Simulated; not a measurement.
# B on Cu(111): change of the work function, part 2 of 2

How does B on the fcc site change the work function of Cu(111) as the layer fills?

Plane-wave DFT, PBE, built-in PAW.

So far, work function, upper face (eV): step 2 (the clean slab) 4.79; step 3 (37 atoms, coverage 0.111 ML, cell 3x3) 4.98; step 4 (17 atoms, coverage 0.25 ML, cell 2x2) 5.21.

## (5) Adsorbate added, k-mesh 6×6×1, coverage 0.5 ML

System of this step: Cu8B (B/Cu(111)). The cell holds 18 atoms: 16 Cu and 2 B. Its edges and angles: a = 5.105 Å, b = 5.105 Å, c = 25.919 Å, α = 90.0°, β = 90.0°, γ = 60.0°. Vacuum lies along c.

The input, input.yaml:

```yaml
crystal:
  lattice:
    - [5.1053109602, 1.0e-10, 0.0]
    - [2.5526554801, 4.4213289858, 0.0]
    - [0.0, 0.0, 25.9193522616]
  atoms:
    - { symbol: Cu, position: [0.0, 0.0, 0.3472308995] }
    - { symbol: Cu, position: [0.1666666667, 0.1666666667, 0.4276431895] }
    - { symbol: Cu, position: [0.3333333333, 0.3333333333, 0.5080554796] }
    - { symbol: Cu, position: [0.0, 0.0, 0.5884677697] }
    - { symbol: Cu, position: [0.0, 0.5, 0.3472308995] }
    - { symbol: Cu, position: [0.1666666667, 0.6666666667, 0.4276431895] }
    - { symbol: Cu, position: [0.3333333333, 0.8333333333, 0.5080554796] }
    - { symbol: Cu, position: [0.0, 0.5, 0.5884677697] }
    - { symbol: Cu, position: [0.5, 0.0, 0.3472308995] }
    - { symbol: Cu, position: [0.6666666667, 0.1666666667, 0.4276431895] }
    - { symbol: Cu, position: [0.8333333333, 0.3333333333, 0.5080554796] }
    - { symbol: Cu, position: [0.5, 0.0, 0.5884677697] }
    - { symbol: Cu, position: [0.5, 0.5, 0.3472308995] }
    - { symbol: Cu, position: [0.6666666667, 0.6666666667, 0.4276431895] }
    - { symbol: Cu, position: [0.8333333333, 0.8333333333, 0.5080554796] }
    - { symbol: Cu, position: [0.5, 0.5, 0.5884677697] }
    - { symbol: B, position: [0.1666666667, 0.1666666667, 0.6527691005] }
    - { symbol: B, position: [0.6666666667, 0.1666666667, 0.6527691005] }
kpoints:
  mp_grid: { grid: [6, 6, 1] }
hamiltonian:
  xc: pbe
scf:
  occupations: { method: fermi_dirac, width: 0.1 }
  convergence: { dr2_threshold: 1.0e-08 }
efield:
  axis: 3
  dipole_correction: true
  ramp_position: 0.97
  ramp_width: 0.06
relax:
  f_tol: 0.02
  max_steps: 60
  constraints: [{ sites: [0, 1, 4, 5, 8, 9, 12, 13] }]
output:
  dos: { projected: true, e_range: [-8, 4] }
  write_potential: true
  write_density: true
  volumetric_format: npy
  elf: true
```

Started as:

```console
$ dft run input.yaml --threads 4 --pin off --max-ram 16384MiB --backend cpu --events-out ev --progress --plain --runs-dir out
```

Run time: 3.2 min. Hardware: 4 threads of Intel Xeon Platinum 8488C (Sapphire Rapids), shared host; peak memory 3.1 GiB; 13 min of CPU time.

Relaxation path:

| step | energy less that of the first step (eV) | largest force component (eV/Å) |
| --- | --- | --- |
| 1 | 0.0000 | 1.4679 |
| 2 | -0.2836 | 1.1586 |
| 3 | -0.5565 | 0.3324 |
| 4 | -0.5487 | 0.3910 |
| 5 | -0.5745 | 0.0264 |
| 6 | -0.5751 | 0.0085 |

Relaxation step 4 was tried and not accepted.

Forces are held to the 4 operations that the run works with; a distortion that breaks them can't arise in this run.

The atoms that moved most (Å):

| atom | dx | dy | dz | length |
| --- | --- | --- | --- | --- |
| B18 | 0.000 | -0.005 | -0.275 | 0.275 |
| B17 | 0.000 | -0.005 | -0.275 | 0.275 |
| Cu8 | 0.000 | 0.025 | 0.082 | 0.086 |
| Cu16 | 0.000 | 0.025 | 0.082 | 0.086 |
| Cu12 | 0.000 | -0.036 | 0.044 | 0.057 |
| Cu4 | 0.000 | -0.036 | 0.044 | 0.057 |
| Cu3 | 0.000 | 0.012 | 0.012 | 0.017 |
| Cu11 | 0.000 | 0.012 | 0.012 | 0.017 |

Final coordinates:

```xyz
18
Lattice="5.1053 0.0000 0.0000 2.5527 4.4213 0.0000 0.0000 0.0000 25.9194" Properties=species:S:1:pos:R:3
Cu    0.0000    0.0000    9.0000
Cu    1.2763    0.7369   11.0842
Cu    2.5527    1.4858   13.1803
Cu    0.0000   -0.0361   15.2972
Cu    1.2763    2.2107    9.0000
Cu    2.5527    2.9476   11.0842
Cu    3.8290    3.6904   13.1660
Cu    1.2763    2.2361   15.3346
Cu    2.5527    0.0000    9.0000
Cu    3.8290    0.7369   11.0842
Cu    5.1053    1.4858   13.1803
Cu    2.5527   -0.0361   15.2972
Cu    3.8290    2.2107    9.0000
Cu    5.1053    2.9476   11.0842
Cu    6.3816    3.6904   13.1660
Cu    3.8290    2.2361   15.3346
B     1.2763    0.7318   16.6448
B     3.8290    0.7318   16.6448
```

The density of states has structure finer than the step of the table below, so its rows give means over 0.25 eV, whole bins alone (the curve runs from -8 to 1.98 eV). Peaks (eV: height): -3.700: 80.8, -2.800: 71.4, -2.650: 87.2, -2.200: 84.1, -1.890: 76.1, -1.800: 81.8, -1.560: 77.6.

The density of states by energy, zero at the Fermi level; means over each step:

| energy (eV) | density of states (states/eV a cell) |
| --- | --- |
| -7.75 | 1.13 |
| -7.50 | 2.02 |
| -7.25 | 2.81 |
| -7.00 | 3.92 |
| -6.75 | 3.07 |
| -6.50 | 3.85 |
| -6.25 | 2.56 |
| -6.00 | 2.57 |
| -5.75 | 3.21 |
| -5.50 | 9.41 |
| -5.25 | 7.38 |
| -5.00 | 14.7 |
| -4.75 | 19.3 |
| -4.50 | 24.8 |
| -4.25 | 34.9 |
| -4.00 | 36.6 |
| -3.75 | 37.9 |
| -3.50 | 42.0 |
| -3.25 | 46.8 |
| -3.00 | 49.6 |
| -2.75 | 65.0 |
| -2.50 | 50.5 |
| -2.25 | 58.3 |
| -2.00 | 48.5 |
| -1.75 | 60.1 |
| -1.50 | 43.5 |
| -1.25 | 9.93 |
| -1.00 | 8.72 |
| -0.75 | 4.69 |
| -0.50 | 5.36 |
| -0.25 | 8.06 |
| 0.00 | 7.76 |
| 0.25 | 5.26 |
| 0.50 | 5.63 |
| 0.75 | 9.31 |
| 1.00 | 5.48 |
| 1.25 | 5.40 |
| 1.50 | 6.27 |
| 1.75 | 7.49 |

The relaxation took 6 steps and lowered the energy by 0.58 eV; the largest force on the free atoms ends at 0.0085 eV/Å.

The covered face has 5.22 eV, +0.43 eV against the clean one; the bare back face has moved by +0.07 eV, a measure of how thin the slab is.

## (6) The covered slab, k-mesh 12×12×1, coverage 1 ML

System of this step: Cu4B (B/Cu(111)). The cell holds 5 atoms: 4 Cu and 1 B. Its edges and angles: a = 2.553 Å, b = 2.553 Å, c = 25.919 Å, α = 90.0°, β = 90.0°, γ = 60.0°. Vacuum lies along c.

input.yaml, the sections that differ from step 5:

```yaml
crystal:
  lattice:
    - [2.5526554801, 0.0, 0.0]
    - [1.27632774, 2.2106644929, 0.0]
    - [0.0, 0.0, 25.9193522616]
  atoms:
    - { symbol: Cu, position: [0.0, 0.0, 0.3472308995] }
    - { symbol: Cu, position: [0.3333333333, 0.3333333333, 0.4276431895] }
    - { symbol: Cu, position: [0.6666666667, 0.6666666667, 0.5080554796] }
    - { symbol: Cu, position: [0.0, 0.0, 0.5884677697] }
    - { symbol: B, position: [0.3333333333, 0.3333333333, 0.6527691005] }
kpoints:
  mp_grid: { grid: [12, 12, 1] }
relax:
  f_tol: 0.02
  max_steps: 60
  constraints: [{ sites: [0, 1] }]
output:
  write_potential: true
  write_density: true
  volumetric_format: npy
# hamiltonian, scf, efield: as in step 5
```

The job ended after 12 s (4 threads; peak memory 0.57 GiB).

The steps of the relaxation:

| step | energy less that of the first step (eV) | largest force component (eV/Å) |
| --- | --- | --- |
| 1 | 0.0000 | 0.6322 |
| 2 | -0.0152 | 0.4654 |
| 3 | -0.0323 | 0.0741 |
| 4 | -0.0328 | 0.0358 |
| 5 | -0.0329 | 0.0017 |

The run keeps the 6 symmetry operations that it works with, so distortions that break them were not tested.

The atoms that moved most (Å):

| atom | dx | dy | dz | length |
| --- | --- | --- | --- | --- |
| Cu4 | 0.000 | 0.000 | 0.070 | 0.070 |
| B5 | 0.000 | 0.000 | -0.045 | 0.045 |
| Cu3 | 0.000 | 0.000 | 0.006 | 0.006 |

The relaxed structure:

```xyz
5
Lattice="2.5527 0.0000 0.0000 1.2763 2.2107 0.0000 0.0000 0.0000 25.9194" Properties=species:S:1:pos:R:3
Cu    0.0000    0.0000    9.0000
Cu    1.2763    0.7369   11.0842
Cu    2.5527    1.4738   13.1744
Cu    0.0000    0.0000   15.3225
B     1.2763    0.7369   16.8745
```

Running mean over 2.084 Å of the planar mean; the ramp of the sawtooth is left out. Electron's electrostatic potential energy less the Fermi level against z:

| z (Å) | electron's electrostatic potential energy less the Fermi level (eV) |
| --- | --- |
| 3.5 | 4.84 |
| 4.0 | 4.84 |
| 4.5 | 4.84 |
| 5.0 | 4.83 |
| 5.5 | 4.82 |
| 6.0 | 4.78 |
| 6.5 | 4.64 |
| 7.0 | 4.14 |
| 7.5 | 2.05 |
| 8.0 | -2.74 |
| 8.5 | -7.13 |
| 9.0 | -8.55 |
| 9.5 | -8.76 |
| 10.0 | -8.80 |
| 10.5 | -8.83 |
| 11.0 | -8.85 |
| 11.5 | -8.82 |
| 12.0 | -8.77 |
| 12.5 | -8.76 |
| 13.0 | -8.79 |
| 13.5 | -8.70 |
| 14.0 | -8.45 |
| 14.5 | -8.64 |
| 15.0 | -9.31 |
| 15.5 | -10.5 |
| 16.0 | -11.5 |
| 16.5 | -8.82 |
| 17.0 | -5.11 |
| 17.5 | -2.71 |
| 18.0 | 1.11 |
| 18.5 | 4.20 |
| 19.0 | 5.18 |
| 19.5 | 5.43 |
| 20.0 | 5.49 |
| 20.5 | 5.50 |
| 21.0 | 5.51 |
| 21.5 | 5.51 |
| 22.0 | 5.51 |
| 22.5 | 5.51 |

The relaxation took 5 steps and lowered the energy by 0.033 eV; the largest force on the free atoms ends at 0.0017 eV/Å.

The covered face has 5.51 eV, +0.72 eV against the clean one; the bare back face has moved by +0.05 eV, a measure of how thin the slab is.

## (7) Work function against coverage

This step: plane-wave DFT, PBE, built-in PAW; work function against coverage.

The runs are now put side by side.

This step gave:

| Item | Value |
| --- | --- |
| work function of the clean face | 4.786 eV |
| largest change of the work function | 0.7206 eV |

Work function of the covered face against coverage:

| coverage (adsorbates/nm²) | work function of the covered face (eV) |
| --- | --- |
| 0.00 | 4.79 |
| 1.97 | 4.98 |
| 4.43 | 5.21 |
| 8.86 | 5.22 |
| 17.72 | 5.51 |

The dipole per adsorbate comes from the change of the cell's dipole. Coverage, by row:

| coverage (1/nm²) | coverage (ML) | work function (eV) | change (eV) | dipole per adsorbate, positive end outwards (debye) | mean height of the added atoms over the highest substrate atom (Å) |
| --- | --- | --- | --- | --- | --- |
| 1.969 | 0.1111 | 4.978 | 0.1917 | -0.208 | 1.177 |
| 4.43 | 0.25 | 5.206 | 0.4201 | -0.213 | 1.107 |
| 8.86 | 0.5 | 5.22 | 0.4346 | -0.108 | 1.31 |
| 17.72 | 1 | 5.506 | 0.7206 | -0.1 | 1.552 |

## (8) Outcome

```
work function of the clean face                        : 4.79 eV
work function at 0.11 ML                               : 4.98 eV
work function at 0.25 ML                               : 5.21 eV
work function at 0.5 ML                                : 5.22 eV
work function at 1 ML                                  : 5.51 eV
dipole per adsorbate at 0.11 ML, positive end outwards : -0.21 D
```

What this shows: B raises the work function of Cu(111) at the lowest coverage, by 0.19 eV: the adsorbate layer has its negative end outwards. The dipole per adsorbate falls from 0.21 to 0.10 D as the layer fills. Neighbouring dipoles depolarise each other, and heights and bonding change with coverage too. The slab has 4 layers, at the tabulated experimental lattice constant, one starting site was run, and quantum-size effects of a slab this thin can reach one or two tenths of an eV.

[Logs are printed without paths, hosts, clocks, repeated set-up lines and the standing remarks that a program may print on its own settings, such as how far it seeks lower states.]

[Hosts, paths, dates, database ids (printed as entryN), source tags and the programs' standing remarks are cut or masked in the printed files.]

[Maps of the electrostatic potential energy from the program leave out the sawtooth potential of an applied field or a dipole correction, so their vacuum need not be flat; planar profiles and work functions include it.]

[The density of states shown here was stored with 400 of the rows of the run's finer table, so its peaks can read low, often by over a quarter, or be missed, and its means over a window can be off by a tenth or more.]
